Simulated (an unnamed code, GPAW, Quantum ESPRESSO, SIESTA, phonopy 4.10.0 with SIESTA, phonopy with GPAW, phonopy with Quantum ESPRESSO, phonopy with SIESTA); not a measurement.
# Y3Nb (Pm-3m): frozen phonons in the unit cell, part 3 of 3

Is this structure of Y3Nb (Pm-3m) stable at the zone centre, and do the programs agree?

unnamed code; DFT PBEsol, scalar-relativistic, plane waves, PAW (first level; the others are named where they enter).

So far, highest optical zone-centre mode (no LO-TO term) (cm⁻¹): step 5 (reference phonons by linear response, PBEsol) 168; step 7 (from forces to phonons, GPAW LDA) 164; step 11 (force constants by phonopy, Quantum ESPRESSO PBEsol (own cell)) 168.

The structure was built from a prototype and need not be the compound's stable phase.

## (13) Forces on displaced atoms, SIESTA PBEsol TZP

Strictly confined atomic orbitals (TZP) keep the basis small; forces then carry an error of the basis and a ripple from the real-space grid.

This step: DFT PBEsol, numerical atomic orbitals (TZP), PseudoDojo norm-conserving pseudopotentials converted to PSML (SIESTA 5.4.2).

forces.py

```python
import os
import numpy as np
from ase.io import read, write
from ase.units import Rydberg
from ase.calculators.siesta import Siesta
from ase.calculators.siesta.parameters import Species
from glob import glob

def calculator(label):
    return Siesta(label='siesta', directory=label, command='mpirun -n 2 siesta < PREFIX.fdf > PREFIX.out', xc='PBEsol', basis_set='TZP',
                  energy_shift=0.002 * Rydberg, mesh_cutoff=300 * Rydberg, spin='non-polarized', pseudo_path=os.path.abspath('pseudo'), symlink_pseudos=True,
                  species=[Species(symbol=e, basis_set='TZP', pseudopotential=e + '.psml') for e in ['Nb', 'Y']],
                  fdf_arguments={'kgrid.MonkhorstPack': ['8 0 0 0.0', '0 8 0 0.0', '0 0 8 0.0'], 'SCF.DM.Tolerance': 1e-6, 'MaxSCFIterations': 200, 'SCF.MustConverge': True,
                                 'ElectronicTemperature': '0.1 eV', 'SCF.Mixer.Weight': 0.2, 'SCF.Mixer.History': 8, 'Diag.ParallelOverK': True})

forces = []
for name in sorted(glob('POSCAR-*')):
    atoms = read(name, format='vasp')
    atoms.calc = calculator(name.replace('POSCAR', 'disp'))
    forces.append(atoms.get_forces())
    print(name, 'energy', round(atoms.get_potential_energy(), 6), 'eV  largest force', round(float(abs(forces[-1]).max()), 5), 'eV/A', flush=True)
np.save('forces.npy', np.array(forces))
```

POSCAR

```
Nb Y 
 1.0000000000000000
     4.7074243766814430    0.0000000000000000    0.0000000000000000
     0.0000000000000000    4.7074243766814430    0.0000000000000000
     0.0000000000000000    0.0000000000000000    4.7074243766814430
 Nb  Y  
   1   3
Direct
 -0.0000000000000000 -0.0000000000000000 -0.0000000000000000
  0.0000000000000000  0.5000000000000000  0.5000000000000000
  0.5000000000000000 -0.0000000000000000  0.5000000000000000
  0.5000000000000000  0.5000000000000000  0.0000000000000000
```

displace.py

```python
import phonopy
from phonopy.interface.calculator import read_crystal_structure, write_supercells_with_displacements

cell, info = read_crystal_structure('POSCAR', interface_mode='vasp')
ph = phonopy.Phonopy(cell, supercell_matrix=[1, 1, 1], primitive_matrix='P')
ph.generate_displacements(distance=0.02)
write_supercells_with_displacements('vasp', ph.supercell, ph.supercells_with_displacements)
ph.save('phonopy_disp.yaml')
print(len(ph.supercells_with_displacements), 'displaced supercells of', len(ph.supercell), 'atoms')
```

Launch:

```console
$ python displace.py
$ python forces.py
```

Output:

```text
POSCAR-001 energy -5021.208173 eV  largest force 0.05049 eV/A
POSCAR-002 energy -5021.207549 eV  largest force 0.10101 eV/A
```

The largest force components lie between 0.050 and 0.10 eV/Å.

## (14) Force constants by phonopy, SIESTA PBEsol TZP

phonons.py

```python
import numpy as np
import phonopy

ph = phonopy.load('phonopy_disp.yaml', produce_fc=False, is_nac=False)
f = np.load('forces.npy')
ph.forces = f - f.mean(axis=1, keepdims=True)
ph.produce_force_constants()
ph.symmetrize_force_constants()
ph.run_qpoints([[0, 0, 0]])
print('THz', np.round(ph.qpoints.frequencies[0], 3))
ph.set_irreps([0, 0, 0], degeneracy_tolerance=0.05)
ph.show_irreps()
```

Launch:

```console
$ python phonons.py
```

Output:

```text
THz [-0.     0.     0.     2.813  2.813  2.813  3.627  3.627  3.627  5.13
  5.13   5.13 ]

-------------------------------
  Irreducible representations
-------------------------------
q-point: [0. 0. 0.]
Point group: m-3m
Point group at q-point: m-3m

Original rotation matrices:

     1         2         3         4         5         6
 --------  --------  --------  --------  --------  --------
  1  0  0  -1  0  0   0 -1  0   0  1  0  -1  0  0   1  0  0
  0  1  0   0 -1  0   1  0  0  -1  0  0   0 -1  0   0  1  0
  0  0  1   0  0 -1   0  0  1   0  0 -1   0  0  1   0  0 -1

     7         8         9        10        11        12
 --------  --------  --------  --------  --------  --------
[...]
13        14        15        16        17        18
 --------  --------  --------  --------  --------  --------
[...]
37        38        39        40        41        42
[...]
43        44        45        46        47        48
[...]
Transformation matrix:

 1.000  0.000  0.000
 0.000  1.000  0.000
 0.000  0.000  1.000

[...]
C4^2       sgh       C2        sgd       C3        S6
[...]
C2        sgd       C3        S6        C4        S4
[...]
C3        S6        C2        sgd       C3        S6
[...]
C4        S4        C3        S6        C4        S4
[...]
C3        S6        C2        sgd       C3        S6
 --------  --------  --------  --------  --------  --------
[...]
C2        sgd       C3        S6        C4        S4
 --------  --------  --------  --------  --------  --------
[...]
0  0 -1   0  0  1   0  0 -1   0  0  1   0  0 -1   0  0  1
  0 -1  0   0  1  0  -1  0  0   1  0  0   0  1  0   0 -1  0

Character table:

  1 (   0.000): T1u
    ( 3,   0.0) ( 3, 180.0) ( 1,   0.0) ( 1, 180.0) ( 1, 180.0) ( 1,   0.0)
    ( 1,   0.0) ( 1, 180.0) ( 1, 180.0) ( 1,   0.0) ( 1, 180.0) ( 1,   0.0)
    ( 1, 180.0) ( 1,   0.0) ( 1, 180.0) ( 1,   0.0) ( 0,   0.0) ( 0,   0.0)
[...]
4 (   2.813): T1u
[...]
7 (   3.627): T2u
[...]
10 (   5.130): T1u
[...]
( 0,   0.0) ( 0,   0.0) ( 1, 180.0) ( 1,   0.0) ( 0,   0.0) ( 0,   0.0)
    ( 1, 180.0) ( 1,   0.0) ( 0,   0.0) ( 0,   0.0) ( 1,   0.0) ( 1, 180.0)
```

Worked out from the results:

* highest optical zone-centre mode (no LO-TO term): 171.1 cm⁻¹
* lowest optical zone-centre mode: 93.83 cm⁻¹

No LO-TO term; unit eigenvectors of the mass-weighted matrix. The modes at Γ (shares of kinetic energy by element, %):

```csv
mode,frequency (cm⁻¹),symmetry,Nb %,Y %
1,0.0,T1u,26,74
2,0.0,T1u,26,74
3,0.0,T1u,26,74
4,93.8,T1u,70,30
5,93.8,T1u,70,30
6,93.8,T1u,70,30
7,121.0,T2u,0,100
8,121.0,T2u,0,100
9,121.0,T2u,0,100
10,171.1,T1u,4,96
11,171.1,T1u,4,96
12,171.1,T1u,4,96
```

The highest optical mode goes from 168 cm⁻¹ in the first level to 171 cm⁻¹ in the same cell.

## (15) Side by side: unnamed-code PBEsol and SIESTA PBEsol TZP

Worked out from the results:

| Property | Result |
| --- | --- |
| root-mean-square difference | 1.81 cm⁻¹ |
| largest difference | 3.1 cm⁻¹ |

Optical modes, paired by symmetry label. Frequencies side by side, by row:

```csv
q (reciprocal lattice),mode,unnamed-code PBEsol (cm⁻¹),SIESTA PBEsol TZP (cm⁻¹)
0 0 0,4,94.2,93.8
0 0 0,5,94.2,93.8
0 0 0,6,94.2,93.8
0 0 0,7,121.3,121
0 0 0,8,121.3,121
0 0 0,9,121.3,121
0 0 0,10,168,171.1
0 0 0,11,168,171.1
0 0 0,12,168,171.1
```

The largest difference on the solved modes is 3.1 cm⁻¹, 1.8 % of the first level's highest frequency, on a mode that goes from 168 to 171 cm⁻¹.

## (16) The ladder

Results are set side by side.

Optical modes at the zone centre, no LO-TO term. Levels:

```csv
level,volume (Å³/atom),highest (cm⁻¹),median (cm⁻¹),lowest optical (cm⁻¹),imaginary modes,CPU time (s)
unnamed-code PBEsol,26.08,168,121.3,94.2,0,151.2
GPAW LDA 500,26.08,164.1,117.2,84.5,0,-
Quantum ESPRESSO PBEsol GBRV ultrasoft 40 (own cell),26.09,168.1,121.7,93.4,0,-
SIESTA PBEsol TZP,26.08,171.1,121,93.8,0,-
```

The highest mode spans 164.1 to 171.1 cm⁻¹ over the rows.

## (17) Results

- space group after relaxation: Pm-3m
- volume per atom: 26.1 Å³
- highest and lowest optical mode, unnamed-code PBEsol: 168 and 94 cm⁻¹
- highest and lowest optical mode, GPAW LDA 500: 164 and 84 cm⁻¹
- highest and lowest optical mode, Quantum ESPRESSO PBEsol GBRV ultrasoft 40 (own cell): 168 and 93 cm⁻¹
- highest and lowest optical mode, SIESTA PBEsol TZP: 171 and 94 cm⁻¹
- highest optical zone-centre mode (no LO-TO term) (first level): 168.0 cm⁻¹

In words: With unnamed-code PBEsol the optical modes of Y3Nb at the zone centre run from 94 to 168 cm⁻¹, so it is stable at Γ. In the first level's cell, SIESTA PBEsol TZP misses unnamed-code PBEsol by 1.1 %, and GPAW LDA 500, the farthest, misses it by 3.9 % of its highest frequency (root mean square). Each in its own relaxed cell, Quantum ESPRESSO PBEsol GBRV ultrasoft 40 misses unnamed-code PBEsol by 0.31 % of its highest frequency (root mean square). Of the further levels Quantum ESPRESSO PBEsol GBRV ultrasoft 40 (own cell) and SIESTA PBEsol TZP stand closest, 1.1 % apart by the same measure. Where modes are paired by rank, a crossing of modes can hide larger changes than these shares show. No row of the table has an imaginary mode at the zone centre; other wavevectors were not solved. These are harmonic frequencies at zero temperature: anharmonic shifts and linewidths and thermal expansion are left out. In a metal the frequencies hang on the k mesh and the smearing, most of all near Kohn anomalies. The structure is a hypothetical one, built on a prototype. The electrons are smeared by 0.1 eV in the forces, which acts like an electron temperature; in a metal or semimetal, modes can move by several per cent with it and with the k mesh.

[Host names and launcher messages were left out of these logs when they were recorded.]

[Logs are printed without paths, hosts, clocks, repeated set-up lines and the standing remarks that a program may print on its own settings, such as how far it seeks lower states.]

[Hosts, paths, dates, database ids (printed as entryN), source tags and the programs' standing remarks are cut or masked in the printed files.]

[This study's Quantum ESPRESSO runs used version 7.5.]
